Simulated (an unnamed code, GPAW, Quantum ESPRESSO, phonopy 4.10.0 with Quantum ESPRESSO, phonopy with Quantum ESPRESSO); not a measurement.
**K3Os (Fm-3m): zone-centre modes from displaced atoms**

Is this structure of K3Os (Fm-3m) stable at the zone centre?

Program: Quantum ESPRESSO 7.5. Level of theory: DFT PBE, plane waves, GBRV ultrasoft pseudopotentials (first level). Results are calculated unless marked as measured.

Most raw output is cut from this account.

The structure was built from a prototype and need not be the compound's stable phase.

**1. The structure**

Symmetry: Fm-3m, No. 225, cubic system. Conventional cell: a = 9.596 Å, b = 9.596 Å, c = 9.596 Å, α = 90.00°, β = 90.00°, γ = 90.00°. Os has 8 K at 4.16 Å nearest. Nearest to K lie 8 K at 4.16 Å. Nearest to K lie 4 Os at 4.16 Å and 4 K at 4.16 Å. Farther neighbours are not listed.

**2. A first look**

A cheap run with smearing and empty bands tells whether the crystal has a gap, which sets the smearing width and the k meshes later on.

This step: DFT PBE, scalar-relativistic, plane waves, PAW; PAW set soft_1 (unnamed code).

File input.yaml:

```yaml
crystal:
  lattice:
    - [-4.79791576, 0.0, 4.79791576]
    - [0.0, 4.79791576, 4.79791576]
    - [-4.79791576, 4.79791576, 0.0]
  atoms:
    - { symbol: Os, position: [0.0, 0.0, 0.0] }
    - { symbol: K, position: [0.5, 0.5, 0.5] }
    - { symbol: K, position: [0.75, 0.75, 0.75] }
    - { symbol: K, position: [0.25, 0.25, 0.25] }
kpoints:
  mp_grid: { grid: [4, 4, 4] }
hamiltonian:
  xc: pbe
  pseudopotentials: { kind: paw, paw: { folder: soft_1 } }
scf:
  occupations: { method: gaussian, width: 0.1 }
output:
  forces: true
  stress: true
  eigenvalues: true
```

The run is started by

```sh
dft run input.yaml --threads 4 --pin off --max-ram 9216MiB --backend cpu --events-out ev --progress --plain --runs-dir out
```

Elapsed: 3.2 s, on 4 threads of Arm Neoverse V2, shared host; peak memory 0.53 GiB.

Worked out from the results:

| Item | Value |
| --- | --- |
| pressure | -2.376 GPa |
| volume per atom | 55.22 Å³ |
| gap on the k-mesh | 0 eV |

No gap opens on this mesh, so smearing is kept; the start stands at -2.4 GPa.

**3. Relaxing the cell, Quantum ESPRESSO PBE**

A level has its own equilibrium cell, which is sought here; levels that aren't relaxed below take the first one's cell. Plane waves with GBRV ultrasoft potentials: the basis doesn't move with the atoms and converges with the cutoff.

This step: DFT PBE, plane waves, GBRV ultrasoft pseudopotentials (Quantum ESPRESSO 7.5).

File relax.py:

```python
import os
import numpy as np
from ase.io import read, write
from ase.calculators.espresso import Espresso, EspressoProfile
from ase.constraints import FixSymmetry
from ase.optimize import BFGS
from ase.filters import FrechetCellFilter

def calculator(label):
    return Espresso(profile=EspressoProfile(command='mpirun -n 4 pw.x -nk 4', pseudo_dir=os.path.abspath('pseudo')), directory=label,
                    pseudopotentials={'Os': 'Os.upf', 'K': 'K.upf'}, kpts=(8, 8, 8),
                    input_data=dict(ecutwfc=54.0, ecutrho=324.0, occupations='smearing', smearing='fd', degauss=0.00735, conv_thr=1e-10,
                                    mixing_beta=0.7, electron_maxstep=200, tprnfor=True, tstress=True, disk_io='none'))

atoms = read('POSCAR')
atoms.set_constraint(FixSymmetry(atoms, symprec=1e-3))
atoms.calc = calculator('relax')
opt = BFGS(FrechetCellFilter(atoms), trajectory='relax.traj')
if not opt.run(fmax=0.002, steps=80):
    raise RuntimeError('relaxation not converged')
print('cell', atoms.cell.cellpar().round(4), 'volume per atom', round(atoms.get_volume() / len(atoms), 4))
```

File POSCAR:

```
Os K 
 1.0000000000000000
    -4.7979157600000004    0.0000000000000000    4.7979157600000004
     0.0000000000000000    4.7979157600000004    4.7979157600000004
    -4.7979157600000004    4.7979157600000004    0.0000000000000000
 Os  K  
   1   3
Direct
 -0.0000000000000000  0.0000000000000000 -0.0000000000000000
  0.5000000000000000  0.5000000000000000  0.5000000000000000
  0.7500000000000000  0.7500000000000000  0.7500000000000000
  0.2500000000000000  0.2500000000000000  0.2500000000000000
```

The run is started by

```sh
python relax.py
```

Hardware: 4 MPI ranks.

Step by step:

| step | energy less that of the first step (eV) | volume (Å³) |
| --- | --- | --- |
| 1 | 0.0000 | 220.90 |
| 2 | -0.0257 | 219.06 |
| 3 | -0.4417 | 188.55 |
| 4 | -0.7421 | 162.28 |
| 5 | -0.8740 | 139.68 |
| 6 | -0.8754 | 136.25 |
| 7 | -0.8756 | 136.80 |

| cell as run | before | after | change |
| --- | --- | --- | --- |
| a (Å) | 6.785 | 5.784 | -14.8 % |
| b (Å) | 6.785 | 5.784 | -14.8 % |
| c (Å) | 6.785 | 5.784 | -14.8 % |
| volume (Å³/atom) | 55.22 | 34.20 | -38.1 % |

The relaxed structure:

```
Os K
1.0
    -4.08961    0.00000    4.08961
     0.00000    4.08961    4.08961
    -4.08961    4.08961    0.00000
Os K
1 3
Direct
  0.00000 0.00000 0.00000
  0.50000 0.50000 0.50000
  0.75000 0.75000 0.75000
  0.25000 0.25000 0.25000
```

Numbers from this step:

| Item | Value |
| --- | --- |
| volume per atom | 34.20 Å³ |

The cutoff is raised for this step, since the stress converges more slowly than the forces and a low one would shrink the cell.

**4. Displaced cells, Quantum ESPRESSO PBE (own cell)**

At the zone centre all cells move alike, so single atoms of the unit cell are moved, by 0.01 Å along the few directions that symmetry leaves unlike.

File forces.py:

```python
import os
import numpy as np
from ase.io import read, write
from ase.calculators.espresso import Espresso, EspressoProfile
from glob import glob

def calculator(label):
    return Espresso(profile=EspressoProfile(command='mpirun -n 4 pw.x -nk 4', pseudo_dir=os.path.abspath('pseudo')), directory=label,
                    pseudopotentials={'Os': 'Os.upf', 'K': 'K.upf'}, kpts=(8, 8, 8),
                    input_data=dict(ecutwfc=40.0, ecutrho=240.0, occupations='smearing', smearing='fd', degauss=0.00735, conv_thr=1e-10,
                                    mixing_beta=0.7, electron_maxstep=200, tprnfor=True, tstress=False, disk_io='none'))

forces = []
for name in sorted(glob('POSCAR-*')):
    atoms = read(name, format='vasp')
    atoms.calc = calculator(name.replace('POSCAR', 'disp'))
    forces.append(atoms.get_forces())
    print(name, 'energy', round(atoms.get_potential_energy(), 6), 'eV  largest force', round(float(abs(forces[-1]).max()), 5), 'eV/A', flush=True)
np.save('forces.npy', np.array(forces))
```

File POSCAR:

```
Os K 
 1.0000000000000000
    -4.0896088000000006    0.0000000000000000    4.0896088000000015
     0.0000000000000000    4.0896087999999997    4.0896087999999988
    -4.0896088000000006    4.0896088000000024    0.0000000000000000
 Os  K  
   1   3
Direct
  0.0000000000000000  0.0000000000000000 -0.0000000000000000
  0.5000000000000001  0.5000000000000000  0.4999999999999999
  0.7500000000000003  0.7499999999999999  0.7499999999999999
  0.2500000000000001  0.2500000000000000  0.2499999999999999
```

File displace.py:

```python
import phonopy
from phonopy.interface.calculator import read_crystal_structure, write_supercells_with_displacements

cell, info = read_crystal_structure('POSCAR', interface_mode='vasp')
ph = phonopy.Phonopy(cell, supercell_matrix=[1, 1, 1], primitive_matrix='P')
ph.generate_displacements(distance=0.01)
write_supercells_with_displacements('vasp', ph.supercell, ph.supercells_with_displacements)
ph.save('phonopy_disp.yaml')
print(len(ph.supercells_with_displacements), 'displaced supercells of', len(ph.supercell), 'atoms')
```

The run is started by

```sh
python displace.py
python forces.py
```

The largest force components lie between 0.0066 and 0.010 eV/Å. The forces are taken at 40 Ry, well under the cutoff of the relaxation, so they carry a larger basis error.

**5. From forces to phonons, Quantum ESPRESSO PBE (own cell)**

Forces over shifts give the constants, symmetry fills in the rest, and the drift of the forces is removed so that the acoustic modes vanish at Γ.

File phonons.py:

```python
import numpy as np
import phonopy

ph = phonopy.load('phonopy_disp.yaml', produce_fc=False, is_nac=False)
f = np.load('forces.npy')
ph.forces = f - f.mean(axis=1, keepdims=True)
ph.produce_force_constants()
ph.symmetrize_force_constants()
ph.run_qpoints([[0, 0, 0]])
print('THz', np.round(ph.qpoints.frequencies[0], 3))
ph.set_irreps([0, 0, 0], degeneracy_tolerance=0.05)
ph.show_irreps()
```

The run is started by

```sh
python phonons.py
```

Numbers from this step:

- highest optical zone-centre mode (no LO-TO term): 114.5 cm⁻¹
- lowest optical zone-centre mode: 50.56 cm⁻¹

No LO-TO term; unit eigenvectors of the mass-weighted matrix. Modes at Γ, with each element's share of the kinetic energy:

| mode | frequency (cm⁻¹) | symmetry | Os % | K % |
| --- | --- | --- | --- | --- |
| 1 | 0.0 | T1u | 62 | 38 |
| 2 | 0.0 | T1u | 62 | 38 |
| 3 | 0.0 | T1u | 62 | 38 |
| 4 | 50.6 | T1u | 35 | 65 |
| 5 | 50.6 | T1u | 35 | 65 |
| 6 | 50.6 | T1u | 35 | 65 |
| 7 | 112.5 | T2g | 0 | 100 |
| 8 | 112.5 | T2g | 0 | 100 |
| 9 | 112.5 | T2g | 0 | 100 |
| 10 | 114.5 | T1u | 4 | 96 |
| 11 | 114.5 | T1u | 4 | 96 |
| 12 | 114.5 | T1u | 4 | 96 |

Displacements in mode 5 (50.6 cm⁻¹), the largest set to 1:
```
Os1 -0.15 -0.18 -0.39
K2   0.38  0.46  1.00
K3   0.17  0.21  0.45
K4   0.17  0.21  0.45
```

Displacements in mode 7 (112.5 cm⁻¹), the largest set to 1:
```
Os1  0.00  0.00  0.00
K2   0.00  0.00  0.00
K3   0.47  0.52  1.00
K4  -0.47 -0.52 -1.00
```

The lowest optical mode at Γ lies at 51 cm⁻¹.

**6. Forces on displaced atoms, GPAW PBE szp(dzp)**

Atomic orbitals (szp(dzp)) on a grid make a smaller and less complete basis than plane waves.

This step: DFT PBE, scalar-relativistic, numerical atomic orbitals (szp(dzp)), GPAW PAW setups (GPAW 26.7.0).

File forces.py:

```python
import os
import numpy as np
from ase.io import read, write
from gpaw import GPAW, FermiDirac
from glob import glob
from ase.parallel import parprint, world

def calculator(label):
    return GPAW(mode='lcao', basis='szp(dzp)', h=0.14, xc='PBE', kpts={'size': (10, 10, 10), 'gamma': True},
                occupations=FermiDirac(0.1), convergence={'density': 1e-7}, maxiter=200, txt=label + '.txt')

forces = []
for name in sorted(glob('POSCAR-*')):
    atoms = read(name, format='vasp')
    atoms.calc = calculator(name.replace('POSCAR', 'disp'))
    forces.append(atoms.get_forces())
    parprint(name, 'energy', round(atoms.get_potential_energy(), 6), 'eV  largest force', round(float(abs(forces[-1]).max()), 5), 'eV/A', flush=True)
if world.rank == 0:
    np.save('forces.npy', np.array(forces))
```

POSCAR is that of step 4.

displace.py is that of step 4.

The run is started by

```sh
python displace.py
mpirun -n 4 gpaw python forces.py
```

The run was cut off at its time limit.

The time allotted to this level ran out, so this level gives no phonons.

**7. What came out**

* space group after relaxation: Fm-3m
* highest optical zone-centre mode (no LO-TO term) (first level): 114.5 cm⁻¹

In words: With Quantum ESPRESSO PBE the optical modes of K3Os at the zone centre run from 51 to 114 cm⁻¹, so it is stable at Γ. No phonons were obtained from GPAW PBE szp(dzp). These are harmonic frequencies at zero temperature: anharmonic shifts and linewidths and thermal expansion are left out. Spin-orbit coupling is left out, which can matter for the heavy elements here. In a metal the frequencies hang on the k mesh and the smearing, most of all near Kohn anomalies. The runs are without spin polarisation, although the cell has an odd electron count or an open d or f shell, so a magnetic state was not tested. The structure is a hypothetical one, built on a prototype.

[Host names and launcher messages were left out of these logs when they were recorded.]

[Logs are printed without paths, hosts, clocks, repeated set-up lines and the standing remarks that a program may print on its own settings, such as how far it seeks lower states.]

[Hosts, paths, dates, database ids (printed as entryN), source tags and the programs' standing remarks are cut or masked in the printed files.]
